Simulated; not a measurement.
# 1T-MgF2 bilayer (AA) in a perpendicular field, part 3 of 3

Wanted: the out-of-plane response of the 1T-MgF2 bilayer (AA). A positive field points along +c.

Plane-wave DFT, PBE-D3(BJ), built-in PAW.

So far. Step 7 (Single point, field -0.2 V/Å): The dipole is -0.0374 e·Å, and the gap 6.898 eV. Step 8 (Atoms held, field 0.35 V/Å): The dipole is 0.0655 e·Å, and the gap 6.505 eV.

### 9. Response, atoms held

This step: plane-wave DFT, PBE-D3(BJ), built-in PAW; response to a field along the normal, atoms held.

The dipoles give the slope, and the difference of two potentials shows where the field is screened.

This step gave:

| Item | Value |
| --- | --- |
| equivalent conductor thickness p/(ε₀AE) | 4.079 Å |
| distance between the outer atoms | 6.339 Å |

Dipole of the cell against applied field:

```csv
applied field (V/Å),dipole of the cell (e·Å)
-0.200,-0.0374
-0.100,-0.0187
0.000,0
0.100,0.0187
0.200,0.0374
0.350,0.0655
```

Local field over the applied field, running mean. From the potentials at -0.1 and 0.1 V/Å; running mean over 2.5 Å. Table of local field over applied field by z:

```csv
z (Å),local field over applied field
4.5,1.000
5.0,1.000
5.5,0.999
6.0,0.996
6.5,0.983
7.0,0.945
7.5,0.858
8.0,0.745
8.5,0.633
9.0,0.540
9.5,0.462
10.0,0.440
10.5,0.476
11.0,0.549
11.5,0.606
12.0,0.631
12.5,0.627
13.0,0.591
13.5,0.526
14.0,0.458
14.5,0.440
15.0,0.483
15.5,0.569
16.0,0.667
16.5,0.783
17.0,0.891
17.5,0.962
18.0,0.989
18.5,0.997
19.0,0.999
19.5,1.000
20.0,1.000
```

The induced electron density oscillates, so the rows of the table below give means over windows of 1 Å about each position, cut where the curve ends. Its maxima inside the range that stand out by 2 % of the span (Å: e/Å³ per V/Å): 8.4: 0.00327, 9.2: 8.9e-4, 10.3: 0.00119, 11.0: -2.9e-4, 12.8: 0.00304, 13.5: 8.6e-4, 14.7: 0.00126, 15.4: -3.0e-4. Its minima: 8.9: 2.9e-4, 9.6: -0.00126, 10.8: -8.6e-4, 11.5: -0.00304, 13.4: 2.9e-4, 14.1: -0.00119, 15.1: -8.9e-4, 16.0: -0.00327.

Electrons, planar mean, per unit field. The induced electron density by z; means over each step:

z (Å), induced electron density (e/Å³ per V/Å) and a bar from the least value:
```
        5    0.00000 ################
        6    0.00002 ################
        7    0.00030 ##################
        8    0.00215 ##############################
        9    0.00074 #####################
       10    0.00006 ################
       11   -0.00113 ########
       12   -0.00084 ##########
       13    0.00183 ############################
       14   -0.00023 ##############
       15    0.00014 #################
       16   -0.00233 
       17   -0.00066 ###########
       18   -0.00005 ###############
       19    0.00000 ################
       20    0.00000 ################
```

The smaller of the gaps on the path and on the k-mesh, counted as 0 under 0.03 eV; in a wide-gap layer a fall can come from a state in the tilted vacuum. Gap against applied field:

```csv
applied field (V/Å),gap (eV)
-0.200,6.90
-0.100,7.09
0.000,7.17
0.100,7.09
0.200,6.90
0.350,6.50
```

By hand: between -0.1 and 0.1 V/Å the dipole changes by 0.03738 e·Å, a slope of 0.1869 e·Å²/V. A perfect conductor of thickness t has p = ε₀AEt, so t = 180.95 × 0.1869 / 8.293 = 4.08 Å (e/ε₀ = 180.95 V·Å, A in Å²).

The induced dipole is that of a conductor 4.08 Å thick.

### 10. The same run with other settings

This step: plane-wave DFT, PBE-D3(BJ), built-in PAW.

A run with a changed input: it repeats the earlier run at 0.1 V/Å with scf.occupations.width from 0.05 removed, scf.occupations.method from fermi_dirac to tetrahedron and basis.ecutwfc to 18.4 Ry.

The input, input.yaml:

```yaml
crystal:
  lattice:
    - [3.0944337716, 0.0, 0.0]
    - [-1.5472168858, 2.6798582565, 0.0]
    - [0.0, 0.0, 24.3389843575]
  atoms:
    - { symbol: F, position: [0.6666666667, 0.3333333333, 0.3697771389] }
    - { symbol: Mg, position: [0.0, 0.0, 0.4086716067] }
    - { symbol: F, position: [0.3333333333, 0.6666666667, 0.4473719494] }
    - { symbol: F, position: [0.6666666667, 0.3333333333, 0.5526280506] }
    - { symbol: Mg, position: [0.0, 0.0, 0.5913283933] }
    - { symbol: F, position: [0.3333333333, 0.6666666667, 0.6302228611] }
kpoints:
  mp_grid: { grid: [18, 18, 1] }
  band_path:
    path: [[0, 0, 0], [0.5, 0, 0], [0.33333333, 0.33333333, 0], [0, 0, 0]]
    npoints: 16
hamiltonian:
  xc: pbe
  dispersion: d3bj
scf:
  occupations: { method: tetrahedron }
  convergence: { dr2_threshold: 1.0e-10 }
efield:
  axis: 3
  dipole_correction: true
  ramp_position: 0.9289
  ramp_width: 0.1422
  amplitude: 0.1
output:
  write_potential: true
  write_density: true
  volumetric_format: npy
basis:
  ecutwfc: "18.4 Ry"
```

Started as:

```
$ dft run input.yaml --threads 2 --pin off --max-ram 3072MiB --backend cpu --events-out ev --progress --plain --runs-dir out
```

Numbers of over 12 decimals in the logs are rounded to 6 here.

Log:

```text
Warning: basis.ecutwfc = 250.344753 eV is below the records' recommended 420 eV, and the density's cutoff is lower with it unless basis.ecutrho_ratio is high enough to keep the records' density cutoff: compare with a run at a higher cutoff
Warning: basis.ecutrho_ratio 4 (ecutrho = 1001.379014 eV, dense FFT grid 16×16×128): the grid does not resolve the core-correction charge of F (measure 0.13 e/Å^2.5); warned from 0.08. The energy and each atom's force then go with where the atoms sit on the grid: [figures from the program's tests cut] If this deck is also warned that a cutoff or its ratio is below what is recommended, mend that before anything below. [...]
[...]
Crystal: 6 atoms, lattice volume = 201.835 Å³
Basis set: ecut = 250.344753 eV, 1743 PW (Γ)
Bands: 30, of which v1, the nominal top of the filled ones, is band 24 counted from 1 (23 counted from 0)
Symmetry: 6 space group operations
k-points: 37 of 324 (time reversal used)
[...]
SCF iter   1: F=—  HF=-7080.771772 eV  |F-HF|=—  |Δ(HF+E_count)|=         —  Δρ=5.40e-2  dr2=5.03e0  ethr=3.10e-3  p=0.037 e·Å  D=3.28e-2 V/Å  ΔV_dip=-0.80 eV  dr2_dipole=5.01e-4  V_vac-E_F(+/−)=13.07/11.86 eV  ⟨swp⟩=8.3  Hψ=5776  notcnv=0
[...]
SCF iter  11: F=-7079.228189 eV  HF=-7079.228189 eV  |F-HF|=4.18e-11  |Δ(HF+E_count)|=  1.33e-10  Δρ=1.18e-7  dr2=7.00e-12  ethr=1.00e-12  p=0.019 e·Å  D=1.67e-2 V/Å  ΔV_dip=-0.41 eV  dr2_dipole=7.14e-14  V_vac-E_F(+/−)=10.58/8.98 eV  ⟨swp⟩=7.8  Hψ=3438  notcnv=0
WARN: efield: at this solve's end the planar-averaged density reaches 2.67e-5 e/Å³ inside the ramp window [0.8878, 0.1122] (bound 1e-5 e/Å³); by the running means of the window's planes the mean density over a ramp is at most 1.80e-5 e/Å³, which is held to the bound (the quickstart, § The vacuum guard, A window that rings); the window's nearer edge stands 6.27 Å from this solve's nearest atom along the axis. Its free energy, forces, stress, dipole, levels and responses can be off, and this figure does not tell by how much. A short vacuum, a low `basis.ecutwfc` or `basis.ecutrho_ratio` and negative occupations (`scf.occupations.method`) can put density there. [rest of the remark cut]
SCF 1 converged in 11 iterations: F = -7079.228189 eV  dr2 = 7.00e-12
[...]
SCF converged after 11 iterations
Stability not checked: this state was not tested for a lower state beside it, because cold or Methfessel-Paxton smearing, or corrected tetrahedra, fill the levels in a way that the test cannot read (fill_not_monotonic; see scf.lower_state_search)
Free energy (F): -7079.228189 eV
[...]
Internal energy: -7079.228189 eV  (E = F + TS)
E sigma→0 (E₀):  -7079.228189 eV
Fermi energy:    -5.899247 eV
Dipole field:    D = 0.016663 V/Å  (p = 0.018586 e·Å, saw-weighted, corrected)
Work function:   not extracted (applied field tilts the vacuum); planar V_es + V_field profile in the machine report
[...]
Vacuum region:   at the solve's end the planar-averaged density reaches 2.67e-5 e/Å³ inside the ramp window [0.8878, 0.1122] (bound 1e-5 e/Å³); by the running means of the window's planes the mean density over a ramp is at most 1.80e-5 e/Å³, which is held to the bound (the quickstart, § The vacuum guard, A window that rings)
[...]
--- Band table (eV; the first three rows and the last of 37) ---
  k-point 0: bands = [... 20 lower, -6.5155, -6.2236, -6.2236, -6.0453, 1.1648, 1.9438, 2.8959, 3.3748, ... 2 higher]
  k-point 1: bands = [... 20 lower, -6.5396, -6.3161, -6.2598, -5.9752, 1.2774, 2.0405, 2.9659, 3.4459, ... 2 higher]
  k-point 2: bands = [... 20 lower, -6.5358, -6.3423, -6.2632, -5.9459, 1.5958, 2.3127, 3.1668, 3.6399, ... 2 higher]
  k-point 36: bands = [... 20 lower, -6.5849, -6.5529, -6.2500, -6.1924, 7.1264, 7.8169, 7.9539, 8.0999, ... 2 higher]
```

Wall time 7.7 s (2 threads of Intel Xeon Platinum 8375C at 2.90GHz (Ice Lake), shared host); peak memory 0.4 GiB; 15 s of CPU time.

```csv
quantity,this run,earlier run,difference
dipole along the normal (e·Å),0.01859,0.01869,-1.1e-4
gap along the path (eV),7.072,7.089,-0.017
smallest direct gap along the path (eV),7.210,7.219,-0.0089
gap on the k-mesh (eV),7.064,7.092,-0.028
```

What moves beyond 0.01 in its unit (for the dipole 0.5 % and 5e-5 e·Å): gap on the k-mesh (-0.0278 eV), gap along the path (-0.017 eV) and dipole along the normal (-0.000106 e·Å).

With this change the program also warns of density in the ramp of the sawtooth; these numbers are not the system's.

### 11. The same run with other settings

Another changed input: it repeats the earlier run at 0.1 V/Å with basis.ecutrho_ratio to 4, crystal.symmetry to detect: false and basis.xc_grid to 2.

Changes to input.yaml since step 10:

```diff
@@ -12,2 +12,3 @@
     - { symbol: F, position: [0.3333333333, 0.6666666667, 0.6302228611] }
+  symmetry: { detect: false }
 kpoints:
@@ -21,3 +22,3 @@
 scf:
-  occupations: { method: tetrahedron }
+  occupations: { method: fermi_dirac, width: 0.05 }
   convergence: { dr2_threshold: 1.0e-10 }
@@ -34,2 +35,3 @@
 basis:
-  ecutwfc: "18.4 Ry"
+  ecutrho_ratio: 4
+  xc_grid: 2
```

Log:

```text
[...]
Crystal: 6 atoms, lattice volume = 201.835 Å³
Basis set: ecut = 420 eV, 3933 PW (Γ), exchange–correlation on 48×48×360 points (8 copies of the dense FFT grid, shifted against one another)
Bands: 30, of which v1, the nominal top of the filled ones, is band 24 counted from 1 (23 counted from 0)
Symmetry: 1 space group operations
k-points: 164 of 324 (time reversal used)
[...]
SCF iter   1: F=—  HF=-7093.714931 eV  |F-HF|=—  |Δ(HF+E_count)|=         —  Δρ=7.01e-2  dr2=8.83e0  ethr=3.10e-3  p=0.036 e·Å  D=3.27e-2 V/Å  ΔV_dip=-0.80 eV  dr2_dipole=5.09e-4  V_vac-E_F(+/−)=9.14/7.91 eV  ⟨swp⟩=9.4  Hψ=26959  notcnv=0
[...]
SCF iter  11: F=-7091.074447 eV  HF=-7091.074447 eV  |F-HF|=6.37e-12  |Δ(HF+E_count)|=  7.10e-10  Δρ=1.58e-7  dr2=2.67e-11  ethr=1.00e-12  p=0.019 e·Å  D=1.68e-2 V/Å  ΔV_dip=-0.41 eV  dr2_dipole=8.52e-13  V_vac-E_F(+/−)=6.76/5.14 eV  ⟨swp⟩=12.8  Hψ=19480  notcnv=0
SCF 1 converged in 11 iterations: F = -7091.074447 eV  dr2 = 2.67e-11
[...]
SCF converged after 11 iterations
Free energy (F): -7091.074447 eV
[...]
Internal energy: -7091.074447 eV  (E = F + TS)
E sigma→0 (E₀):  -7091.074447 eV
Fermi energy:    -2.120504 eV
Dipole field:    D = 0.016758 V/Å  (p = 0.018692 e·Å, saw-weighted, corrected)
Work function:   not extracted (applied field tilts the vacuum); planar V_es + V_field profile in the machine report
[...]
--- Band table (eV; the first three rows and the last of 164) ---
  k-point 0: bands = [... 20 lower, -6.4111, -6.1912, -6.1912, -5.8951, 1.3238, 2.0926, 3.1710, 3.6800, ... 2 higher]
  k-point 1: bands = [... 20 lower, -6.3540, -6.2314, -6.1969, -5.8684, 1.4351, 2.1872, 3.2369, 3.7451, ... 2 higher]
  k-point 2: bands = [... 20 lower, -6.3923, -6.2135, -6.2024, -5.8169, 1.7526, 2.4594, 3.4332, 3.9391, ... 2 higher]
  k-point 163: bands = [... 20 lower, -6.3930, -6.3852, -6.2230, -6.0655, 6.4741, 6.5739, 6.8756, 7.1669, ... 2 higher]
```

It took 49 s on 2 threads; peak memory 1.2 GiB; 97 s of CPU time.

This step gave:

| Property | Result |
| --- | --- |
| gap on the k-mesh | 7.092 eV |
| dipole along the normal | 0.01869 e·Å |
| gap along the path | 7.089 eV |
| smallest direct gap along the path | 7.219 eV |
| gap, the smaller of path and mesh | 7.089 eV |

The electronic bands at the labelled points (eV, zero at the Fermi level of the run, which the smearing sets inside the gap):

```csv
point,band 21,band 22,band 23,band 24,band 25,band 26,band 27,band 28
Γ,-4.29,-4.07,-4.07,-3.77,3.44,4.21,5.29,5.80
halfway,-4.42,-4.17,-3.94,-3.66,5.30,5.85,6.58,7.09
M,-4.27,-4.26,-4.10,-3.94,8.59,8.69,9.00,9.29
halfway,-4.38,-4.17,-4.03,-3.89,8.94,9.17,9.45,9.64
K,-4.24,-4.21,-3.95,-3.90,9.33,10.00,10.14,10.28
halfway,-4.39,-4.28,-3.92,-3.67,5.81,6.32,6.99,7.51
Γ,-4.29,-4.07,-4.07,-3.77,3.44,4.21,5.29,5.80
```

```csv
quantity,this run,earlier run,difference
dipole along the normal (e·Å),0.01869,0.01869,1.5e-7
gap along the path (eV),7.089,7.089,-1.2e-4
smallest direct gap along the path (eV),7.219,7.219,-1.2e-4
gap on the k-mesh (eV),7.092,7.092,-1.2e-4
```

Nothing in the table moves by 0.01 in its unit (for the dipole 0.5 % and 5e-5 e·Å).

### 12. Results

```yaml
gap_without_field: 7.17 eV
ionisation_energy_upper_face: 9.68 eV
electron_affinity_upper_face: 2.51 eV
equivalent_conductor_thickness_atoms_held: 4.08 Å
```

What this shows: The induced dipole equals that of a perfect conductor 4.08 Å thick, while the outer atoms lie 6.34 Å apart; an out-of-plane ε follows only once a thickness t is chosen, by 1 − 1/ε = 4.08 Å / t. The gap goes from 7.17 eV to 6.50 eV at 0.35 V/Å. In a field the lowest empty level of a wide-gap layer can be a state in the vacuum, whose place depends on the cell. With the field reversed the gap is 6.90 eV at -0.2 V/Å. Semilocal functionals give gaps that are too small, and excitons are not included.

[Logs are printed without paths, hosts, clocks, repeated set-up lines and the standing remarks that a program may print on its own settings, such as how far it seeks lower states.]

[Hosts, paths, dates, database ids (printed as entryN), source tags and the programs' standing remarks are cut or masked in the printed files.]

[Maps of the electrostatic potential energy from the program leave out the sawtooth potential of an applied field or a dipole correction, so their vacuum need not be flat; planar profiles and work functions include it.]
